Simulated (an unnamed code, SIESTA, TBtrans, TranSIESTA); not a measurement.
## Green-function transport: two K(100) faces with their outer planes 3.3 Å apart

Which level of theory is enough for the transmission of two K(100) faces with their outer planes 3.3 Å apart? The current runs along the third cell vector; the first and last atoms are layers of the leads.

Main program and level: SIESTA 5.4.2, TranSIESTA 5.4.2, TBtrans 5.4.2 and the unnamed code; PBE, numerical atomic orbitals (DZP), PseudoDojo norm-conserving files converted to PSML; other levels are named step by step, in the first sound run; inputs show where later runs differ.

Most raw output is cut from this account.

## (1) Set-up

The cell holds 12 atoms: 12 K. Its edges and angles: a = 5.280 Å, b = 5.280 Å, c = 32.340 Å, α = 90.0°, β = 90.0°, γ = 90.0°. Regions: left electrode layer, 4 atoms (4 K); scattering region, 4 atoms (4 K); right electrode layer, 4 atoms (4 K). The structure's axis is c.

Structure file:

```
K
1.0
     5.28000    0.00000    0.00000
     0.00000    5.28000    0.00000
     0.00000    0.00000   32.34000
K
12
Cartesian
  0.0000 0.0000 1.3200
  2.6400 2.6400 3.9600
  0.0000 0.0000 6.6000
  2.6400 2.6400 9.2400
  0.0000 0.0000 11.8800
  2.6400 2.6400 14.5200
  0.0000 0.0000 17.8200
  2.6400 2.6400 20.4600
  0.0000 0.0000 23.1000
  2.6400 2.6400 25.7400
  0.0000 0.0000 28.3800
  2.6400 2.6400 31.0200
```

## (2) The electrode

First the electrode alone: a periodic run of one principal layer, saved for the self-energies. Its Fermi level is the reference for all that follows.

The input, ELEC.fdf:

```
SystemLabel ELEC
NumberOfAtoms 4
NumberOfSpecies 1
%block ChemicalSpeciesLabel
  1 19 K
%endblock ChemicalSpeciesLabel
LatticeConstant 1.0 Ang
%block LatticeVectors
  5.280000 0.000000 0.000000
  0.000000 5.280000 0.000000
  0.000000 0.000000 10.560000
%endblock LatticeVectors
AtomicCoordinatesFormat Ang
%block AtomicCoordinatesAndAtomicSpecies
  0.000000 0.000000 1.320000 1
  2.640000 2.640000 3.960000 1
  0.000000 0.000000 6.600000 1
  2.640000 2.640000 9.240000 1
%endblock AtomicCoordinatesAndAtomicSpecies
XC.Functional GGA
XC.Authors PBE
PAO.BasisSize DZP
PAO.EnergyShift 0.01 Ry
PAO.SplitNorm 0.15
Mesh.Cutoff 300 Ry
ElectronicTemperature 300 K
Spin non-polarized
MaxSCFIterations 200
SCF.MustConverge true
SCF.DM.Tolerance 0.0001
SCF.H.Tolerance 0.001 eV
SCF.Mixer.Method Pulay
SCF.Mixer.Weight 0.05
SCF.Mixer.History 10
WriteMullikenPop 1
%block kgrid.MonkhorstPack
  6 0 0 0.0
  0 6 0 0.0
  0 0 10 0.0
%endblock kgrid.MonkhorstPack
Diag.ParallelOverK true
TS.HS.Save true
TS.DE.Save true
```

Run with:

```bash
$ OMP_NUM_THREADS=1 mpirun -n 4 siesta ELEC.fdf > dzp.lead.out
```

This step gave:

| Property | Result |
| --- | --- |
| free energy | -3268.6331 eV |
| Fermi energy | -2.677 eV |
| orbitals | 36 |
| largest coupling past the next principal layer | 0 eV |

SIESTA lists orbital radii in bohr. The longest on the lead's atoms, 10.01 bohr, is 5.30 Å, so two such orbitals overlap up to 10.60 Å; the nearest atoms of layers two apart are 13.72 Å apart. The projectors of the pseudopotentials let the Hamiltonian reach a little farther than the overlap.

A principal layer may touch only the next one. The stored Hamiltonian has no element past the next layer.

## (3) Self-consistent junction, 0 V, case PBE, DZP

This step: PBE, numerical atomic orbitals (DZP), PseudoDojo norm-conserving files converted to PSML; open system by non-equilibrium Green functions (TranSIESTA 5.4.2).

The scattering region is made self-consistent with the leads attached; the density comes from a contour in the complex plane, and the charge is free to flow in or out.

The input, DEV.fdf:

```
SystemLabel DEV
NumberOfAtoms 12
NumberOfSpecies 1
%block ChemicalSpeciesLabel
  1 19 K
%endblock ChemicalSpeciesLabel
LatticeConstant 1.0 Ang
%block LatticeVectors
  5.280000 0.000000 0.000000
  0.000000 5.280000 0.000000
  0.000000 0.000000 32.340000
%endblock LatticeVectors
AtomicCoordinatesFormat Ang
%block AtomicCoordinatesAndAtomicSpecies
  0.000000 0.000000 1.320000 1
  2.640000 2.640000 3.960000 1
  0.000000 0.000000 6.600000 1
  2.640000 2.640000 9.240000 1
  0.000000 0.000000 11.880000 1
  2.640000 2.640000 14.520000 1
  0.000000 0.000000 17.820000 1
  2.640000 2.640000 20.460000 1
  0.000000 0.000000 23.100000 1
  2.640000 2.640000 25.740000 1
  0.000000 0.000000 28.380000 1
  2.640000 2.640000 31.020000 1
%endblock AtomicCoordinatesAndAtomicSpecies
XC.Functional GGA
XC.Authors PBE
PAO.BasisSize DZP
PAO.EnergyShift 0.01 Ry
PAO.SplitNorm 0.15
Mesh.Cutoff 300 Ry
ElectronicTemperature 300 K
Spin non-polarized
MaxSCFIterations 200
SCF.MustConverge true
SCF.DM.Tolerance 0.002
SCF.H.Tolerance 0.03 eV
TS.SCF.DM.Tolerance 0.0001
TS.SCF.H.Tolerance 2.205e-04 Ry
SCF.Mixer.Method Pulay
SCF.Mixer.Weight 0.05
SCF.Mixer.History 10
WriteMullikenPop 1
%block kgrid.MonkhorstPack
  6 0 0 0.0
  0 6 0 0.0
  0 0 2 0.0
%endblock kgrid.MonkhorstPack
%block TS.Elecs
  Left
  Right
%endblock TS.Elecs
%block TS.Elec.Left
  HS ELEC.TSHS
  DM-init bulk
  chemical-potential Left
  semi-inf-direction -A3
  electrode-position 1
  bulk true
  Eta 0.0001 eV
  Out-of-core true
  tbt.Out-of-core false
%endblock TS.Elec.Left
%block TS.Elec.Right
  HS ELEC.TSHS
  DM-init bulk
  chemical-potential Right
  semi-inf-direction +A3
  electrode-position end -1
  bulk true
  Eta 0.0001 eV
  Out-of-core true
  tbt.Out-of-core false
%endblock TS.Elec.Right
%block TS.ChemPots
  Left
  Right
%endblock TS.ChemPots
%block TS.ChemPot.Left
  mu V/2
  contour.eq
    begin
      C-Left
      T-Left
    end
%endblock TS.ChemPot.Left
%block TS.Contour.C-Left
  part circle
  from -60.0 eV + V/2 to -10 kT + V/2
  points 40
  method g-legendre
%endblock TS.Contour.C-Left
%block TS.Contour.T-Left
  part tail
  from prev to inf
  points 10
  method g-fermi
%endblock TS.Contour.T-Left
%block TS.ChemPot.Right
  mu -V/2
  contour.eq
    begin
      C-Right
      T-Right
    end
%endblock TS.ChemPot.Right
%block TS.Contour.C-Right
  part circle
  from -60.0 eV - V/2 to -10 kT - V/2
  points 40
  method g-legendre
%endblock TS.Contour.C-Right
%block TS.Contour.T-Right
  part tail
  from prev to inf
  points 10
  method g-fermi
%endblock TS.Contour.T-Right
TS.Elecs.Neglect.Principal true
TS.Contours.Eq.Pole 2.5 eV
%block TS.Contours.nEq
  neq
%endblock TS.Contours.nEq
%block TS.Contour.nEq.neq
  part line
  from -|V|/2 - 5 kT to |V|/2 + 5 kT
  delta 0.02 eV
  method mid-rule
%endblock TS.Contour.nEq.neq
Diag.ParallelOverK true
SaveElectrostaticPotential true
DM.UseSaveDM true
SolutionMethod transiesta
TS.Voltage 0 eV
TS.SCF.dQ.Converge false
TS.Contours.nEq.Eta 0.005 eV
```

Run with:

```bash
$ OMP_NUM_THREADS=1 mpirun -n 4 siesta DEV.fdf > dzp.scf0.out
```

This step gave:

- orbitals: 108
- excess charge of the open region: 0.00152 e

The open region is not held to a fixed charge; it ends 0.0015 electron over neutrality, which is small.

## (4) T(E) at 0 V, case PBE, DZP

This step: PBE, numerical atomic orbitals (DZP), PseudoDojo norm-conserving files converted to PSML; open system by non-equilibrium Green functions (TBtrans 5.4.2).

With the Hamiltonian fixed, the transmission follows on an energy grid along the real axis; no further self-consistency is needed.

The input, TBT.fdf:

```
TS.Voltage 0 eV
%block TBT.k
  10 0 0 0.0
  0 10 0 0.0
  0 0 1 0.0
%endblock TBT.k
%block TBT.Contour.line
  from -1.02 eV to 1.02 eV
  delta 0.04 eV
  method mid-rule
%endblock TBT.Contour.line
TBT.T.Bulk true
TBT.DOS.Gf true
TBT.T.Eig 0
TBT.Elecs.Eta 0.0001 eV
%include DEV.fdf
```

Run with:

```bash
$ OMP_NUM_THREADS=1 mpirun -n 4 tbtrans TBT.fdf > dzp.tbt0.out
```

Numbers from this step:

- transmission at the Fermi level: 1.114
- open channels of the lead: 1.209
- conductance: 1.108 G₀
- conductance per area: 3.08e14 S/m²
- thermopower: -3.983 μV/K

One spin. The transmission by energy, zero at the Fermi level:

energy (eV), transmission and a bar from the least value:
```
   -1.000       0.57 
   -0.920       0.61 #
   -0.800       0.64 ##
   -0.720       0.67 ###
   -0.600       0.79 #######
   -0.520       0.82 ########
   -0.440       0.88 ##########
   -0.320       0.92 ###########
   -0.240       0.95 ############
   -0.160       1.01 ##############
   -0.040       1.09 ################
    0.000       1.11 #################
    0.040       1.13 ##################
    0.160       1.20 ####################
    0.240       1.27 ######################
    0.320       1.30 #######################
    0.440       1.36 #########################
    0.520       1.39 ##########################
    0.600       1.40 ###########################
    0.720       1.35 #########################
    0.800       1.31 ########################
    0.920       1.50 ##############################
    0.960       1.51 ##############################
    1.000       1.45 ############################
```

At the mean Fermi level; k in fractions of b1, b2. Transmission by k, the first 40 of 52 rows:

```csv
k1,k2,weight,t
-0.4,0,0.02,1.657
-0.3,0,0.02,0.9963
-0.2,0,0.02,0.9983
-0.1,0,0.02,0.9991
0,0,0.01,0.9993
0.5,0,0.01,1.915
-0.4,0.1,0.02,1.5
-0.3,0.1,0.02,0.9956
-0.2,0.1,0.02,0.998
-0.1,0.1,0.02,0.9988
0,0.1,0.02,0.9991
0.1,0.1,0.02,0.9988
0.2,0.1,0.02,0.998
0.3,0.1,0.02,0.9956
0.4,0.1,0.02,1.5
0.5,0.1,0.02,1.9
-0.4,0.2,0.02,0.9799
-0.3,0.2,0.02,0.9931
-0.2,0.2,0.02,0.9968
-0.1,0.2,0.02,0.998
0,0.2,0.02,0.9983
0.1,0.2,0.02,0.998
0.2,0.2,0.02,0.9968
0.3,0.2,0.02,0.9931
0.4,0.2,0.02,0.9799
0.5,0.2,0.02,1.836
-0.4,0.3,0.02,0.9577
-0.3,0.3,0.02,0.9851
-0.2,0.3,0.02,0.9931
-0.1,0.3,0.02,0.9956
0,0.3,0.02,0.9963
0.1,0.3,0.02,0.9956
0.2,0.3,0.02,0.9931
0.3,0.3,0.02,0.9851
0.4,0.3,0.02,0.9577
0.5,0.3,0.02,1.57
-0.4,0.4,0.02,0.8655
-0.3,0.4,0.02,0.9577
-0.2,0.4,0.02,0.9799
-0.1,0.4,0.02,1.5
```

Mulliken DOS an atom, one spin over height of the atomic layer and energy from the Fermi level.

Ten even steps from '0' (0.173 states/eV) to '9' (0.511 states/eV), each cell a mean:
```
7997
7997
6886
6886
4664
4774
5775
4664
5775
4774
3663
3663
2552
2442
2442
2442
2442
2442
1331
0110
0220
1221
```
Columns: height of the atomic layer (Å) from 11.9 to 20.5 (not evenly spaced); rows upwards: energy from the Fermi level (eV) from -1 to 1.

One spin. Open channels of the lead against energy, zero at the Fermi level:

| energy (eV) | open channels of the lead |
| --- | --- |
| -1.000 | 0.689 |
| -0.960 | 0.689 |
| -0.880 | 0.690 |
| -0.840 | 0.690 |
| -0.800 | 0.690 |
| -0.720 | 0.809 |
| -0.680 | 0.810 |
| -0.640 | 0.889 |
| -0.560 | 0.889 |
| -0.520 | 0.889 |
| -0.440 | 0.969 |
| -0.400 | 0.969 |
| -0.360 | 0.969 |
| -0.280 | 1.01 |
| -0.240 | 1.01 |
| -0.200 | 1.09 |
| -0.120 | 1.13 |
| -0.080 | 1.13 |
| -0.040 | 1.21 |
| 0.000 | 1.21 |
| 0.040 | 1.21 |
| 0.080 | 1.21 |
| 0.120 | 1.29 |
| 0.200 | 1.37 |
| 0.240 | 1.37 |
| 0.280 | 1.37 |
| 0.360 | 1.37 |
| 0.400 | 1.45 |
| 0.440 | 1.45 |
| 0.520 | 1.45 |
| 0.560 | 1.45 |
| 0.640 | 1.47 |
| 0.680 | 1.53 |
| 0.720 | 1.49 |
| 0.800 | 1.45 |
| 0.840 | 1.53 |
| 0.880 | 1.53 |
| 0.960 | 1.61 |
| 1.000 | 1.57 |

One spin; device region. The density of states, device by energy, zero at the Fermi level; read off at these points:

```
energy (eV)  density of states, device (states/eV)
     -1.000                                  0.999
     -0.920                                  0.943
     -0.880                                  0.898
     -0.800                                  0.821
     -0.720                                   1.00
     -0.640                                   1.22
     -0.600                                   1.18
     -0.520                                   1.08
     -0.440                                   1.20
     -0.360                                   1.11
     -0.320                                   1.16
     -0.240                                   1.10
     -0.160                                   1.24
     -0.120                                   1.24
     -0.040                                   1.43
      0.000                                   1.40
      0.040                                   1.36
      0.120                                   1.45
      0.160                                   1.52
      0.200                                   1.60
      0.240                                   1.56
      0.320                                   1.46
      0.360                                   1.41
      0.400                                   1.57
      0.440                                   1.55
      0.520                                   1.47
      0.600                                   1.40
      0.640                                   1.51
      0.720                                   1.74
      0.800                                   1.69
      0.880                                   1.85
      0.920                                   1.88
      1.000                                   1.87
```

The conductance is 1.11 G0. By hand: With G0 = 2e²/h = 77.48 µS, G = 1.11 × 77.48 µS = 85.9 µS, a resistance of 11.6 kΩ a cell. Mott's formula S = −(π²k²T/3e) d ln T/dE has the factor 7.33 µV/K × eV at 300 K; T(−0.05 eV) = 1.077 and T(+0.05 eV) = 1.135 give a slope of 0.528 per eV and S ≈ -3.87 µV/K, against -3.98 from the full integral. Per area that is a resistance of 0.00325 Ω µm², or 0.256 fΩ m² once the contact resistance of the lead's 1.203 channels (thermal mean) is taken off.

## (5) The same cell by plane waves

This step: PBE, plane waves with PAW; transmission by layers (unnamed code).

Plane waves have no basis tied to the atoms, so this run checks the orbital bases from outside. It uses PAW potentials and a periodic cell whose end atoms stand for the leads. Level: PBE, plane waves with PAW; transmission by layers.

The input, input.yaml:

```yaml
crystal:
  lattice:
    - [5.28, 0.0, 0.0]
    - [0.0, 5.28, 0.0]
    - [0.0, 0.0, 32.34]
  atoms:
    - { symbol: K, position: [0.0, 0.0, 0.0408163265] }
    - { symbol: K, position: [0.5, 0.5, 0.1224489796] }
    - { symbol: K, position: [0.0, 0.0, 0.2040816327] }
    - { symbol: K, position: [0.5, 0.5, 0.2857142857] }
    - { symbol: K, position: [0.0, 0.0, 0.3673469388] }
    - { symbol: K, position: [0.5, 0.5, 0.4489795918] }
    - { symbol: K, position: [0.0, 0.0, 0.5510204082] }
    - { symbol: K, position: [0.5, 0.5, 0.6326530612] }
    - { symbol: K, position: [0.0, 0.0, 0.7142857143] }
    - { symbol: K, position: [0.5, 0.5, 0.7959183673] }
    - { symbol: K, position: [0.0, 0.0, 0.8775510204] }
    - { symbol: K, position: [0.5, 0.5, 0.9591836735] }
kpoints:
  mp_grid: { grid: [6, 6, 1] }
hamiltonian:
  xc: pbe
scf:
  occupations: { method: fermi_dirac, width: 0.05 }
output:
  transmission: { leads: [[0, 2]], e_range: [-1.0, 1.0], de: 0.04, kmesh: [10, 10] }
  write_potential: true
  write_density: true
  volumetric_format: npy
```

Run with:

```bash
$ dft run input.yaml --threads 4 --pin off --max-ram 7168MiB --backend cpu --events-out ev --progress --plain --runs-dir out
```

The job ended after 7.5 min (4 threads; peak memory 1.5 GiB; 29 min of CPU time).

Numbers from this step:

| Item | Value |
| --- | --- |
| free energy | -18453.4094 eV |
| transmission at the Fermi level | 1.097 |

One spin. The transmission by energy, zero at the Fermi level:

```csv
energy (eV),transmission
-1.000,0.536
-0.960,0.554
-0.880,0.611
-0.840,0.623
-0.800,0.632
-0.720,0.645
-0.680,0.668
-0.640,0.713
-0.560,0.793
-0.520,0.810
-0.440,0.861
-0.400,0.883
-0.360,0.897
-0.280,0.933
-0.240,0.946
-0.200,0.972
-0.120,1.02
-0.080,1.04
-0.040,1.08
0.000,1.10
0.040,1.13
0.080,1.14
0.120,1.18
0.200,1.26
0.240,1.28
0.280,1.29
0.360,1.33
0.400,1.36
0.440,1.37
0.520,1.29
0.560,1.32
0.640,1.30
0.680,1.18
0.720,1.18
0.800,1.55
0.840,1.49
0.880,1.66
0.960,1.57
1.000,1.74
```

One spin. Table of open channels of the lead by energy, zero at the Fermi level:

```csv
energy (eV),open channels of the lead
-1.000,0.61
-0.920,0.69
-0.800,0.69
-0.720,0.69
-0.600,0.89
-0.520,0.89
-0.440,0.97
-0.320,1.01
-0.240,1.01
-0.160,1.01
-0.040,1.21
0.000,1.21
0.040,1.21
0.160,1.37
0.240,1.37
0.320,1.37
0.440,1.45
0.520,1.39
0.600,1.43
0.720,1.33
0.800,1.69
0.920,1.73
1.000,1.85
```

The transmission at the Fermi level is 1.10.

The transmission at the Fermi level comes to 1.10.

## (6) The junction at zero bias, case basis SZ

This step: PBE, numerical atomic orbitals (SZ), PseudoDojo norm-conserving files converted to PSML; open system by non-equilibrium Green functions (TranSIESTA 5.4.2).

Changed here: basis SZ. A smaller basis is cheaper as a rule and a larger one more complete; the conductance shows what that is worth. The electrode was run again at this level first.

DEV.fdf, as its differences from that of step 3:

```diff
@@ -29,3 +29,3 @@
 XC.Authors PBE
-PAO.BasisSize DZP
+PAO.BasisSize SZ
 PAO.EnergyShift 0.01 Ry
```

Run with:

```bash
$ OMP_NUM_THREADS=1 mpirun -n 4 siesta DEV.fdf > sz.scf0.out
```

The open region is not held to a fixed charge; it ends 0.0018 electron over neutrality, which is small.

## (7) T(E) at 0 V, case basis SZ

This step: PBE, numerical atomic orbitals (SZ), PseudoDojo norm-conserving files converted to PSML; open system by non-equilibrium Green functions (TBtrans 5.4.2).

TBT.fdf is that of step 4.

Run with:

```bash
$ OMP_NUM_THREADS=1 mpirun -n 4 tbtrans TBT.fdf > sz.tbt0.out
```

One spin. The transmission by energy, zero at the Fermi level:

```csv
energy (eV),transmission
-1.000,0.712
-0.960,0.752
-0.880,0.790
-0.840,0.801
-0.800,0.809
-0.720,0.851
-0.680,0.867
-0.640,0.878
-0.560,0.893
-0.520,0.898
-0.440,0.928
-0.400,0.935
-0.360,0.943
-0.280,0.993
-0.240,1.01
-0.200,1.02
-0.120,1.06
-0.080,1.08
-0.040,1.09
0.000,1.09
0.040,1.10
0.080,1.11
0.120,1.14
0.200,1.19
0.240,1.20
0.280,1.20
0.360,1.19
0.400,1.18
0.440,1.15
0.520,1.12
0.560,1.13
0.640,1.08
0.680,1.03
0.720,1.03
0.800,0.975
0.840,0.976
0.880,0.977
0.960,0.969
1.000,0.939
```

The conductance is 1.09 G0, 1.3 % under that of the case PBE, DZP. Per area that is a resistance of 0.00329 Ω µm², or 0.321 fΩ m² once the contact resistance of the lead's 1.213 channels (thermal mean) is taken off.

## (8) Self-consistent junction, 0 V, case basis TZP

This step: PBE, numerical atomic orbitals (TZP), PseudoDojo norm-conserving files converted to PSML; open system by non-equilibrium Green functions (TranSIESTA 5.4.2).

Changed here: basis TZP. A smaller basis is cheaper as a rule and a larger one more complete; the conductance shows what that is worth. The electrode was run again at this level first.

DEV.fdf, as its differences from that of step 6:

```diff
@@ -29,3 +29,3 @@
 XC.Authors PBE
-PAO.BasisSize SZ
+PAO.BasisSize TZP
 PAO.EnergyShift 0.01 Ry
```

Run with:

```bash
$ OMP_NUM_THREADS=1 mpirun -n 4 siesta DEV.fdf > tzp.scf0.out
```

The open region is not held to a fixed charge; it ends 0.0015 electron over neutrality, which is small.

## (9) Transmission at zero bias, case basis TZP

This step: PBE, numerical atomic orbitals (TZP), PseudoDojo norm-conserving files converted to PSML; open system by non-equilibrium Green functions (TBtrans 5.4.2).

TBT.fdf is that of step 7.

Run with:

```bash
$ OMP_NUM_THREADS=1 mpirun -n 4 tbtrans TBT.fdf > tzp.tbt0.out
```

One spin. The transmission by energy, zero at the Fermi level:

```csv
energy (eV),transmission
-1.000,0.566
-0.920,0.613
-0.880,0.625
-0.800,0.641
-0.720,0.669
-0.640,0.761
-0.600,0.790
-0.520,0.821
-0.440,0.879
-0.360,0.906
-0.320,0.922
-0.240,0.951
-0.160,1.01
-0.120,1.02
-0.040,1.08
0.000,1.11
0.040,1.13
0.120,1.17
0.160,1.20
0.240,1.27
0.320,1.30
0.360,1.31
0.440,1.36
0.520,1.39
0.600,1.40
0.640,1.39
0.720,1.42
0.800,1.31
0.880,1.48
0.920,1.50
0.960,1.52
1.000,1.45
```

The conductance is 1.11 G0, within 0.5 % of that of the case PBE, DZP. Per area that is a resistance of 0.00325 Ω µm², or 0.258 fΩ m² once the contact resistance of the lead's 1.203 channels (thermal mean) is taken off.

## (10) Self-consistent junction, 0 V, case basis TZP, energy shift 0.002 Ry

This step: PBE, numerical atomic orbitals (TZP), PseudoDojo norm-conserving files converted to PSML; open system by non-equilibrium Green functions (TranSIESTA 5.4.2).

Changed here: basis TZP, energy shift 0.002 Ry. A smaller basis is cheaper as a rule and a larger one more complete; the conductance shows what that is worth. The electrode was run again at this level first.

DEV.fdf, as its differences from that of step 8:

```diff
@@ -30,3 +30,3 @@
 PAO.BasisSize TZP
-PAO.EnergyShift 0.01 Ry
+PAO.EnergyShift 0.002 Ry
 PAO.SplitNorm 0.15
```

Run with:

```bash
$ OMP_NUM_THREADS=1 mpirun -n 4 siesta DEV.fdf > long.scf0.out
```

The open region is not held to a fixed charge; it ends 0.0031 electron over neutrality, which is small.

[end of part 1 of 2]

[Logs are printed without paths, hosts, clocks, repeated set-up lines and the standing remarks that a program may print on its own settings, such as how far it seeks lower states.]

[Hosts, paths, dates, database ids (printed as entryN), source tags and the programs' standing remarks are cut or masked in the printed files.]
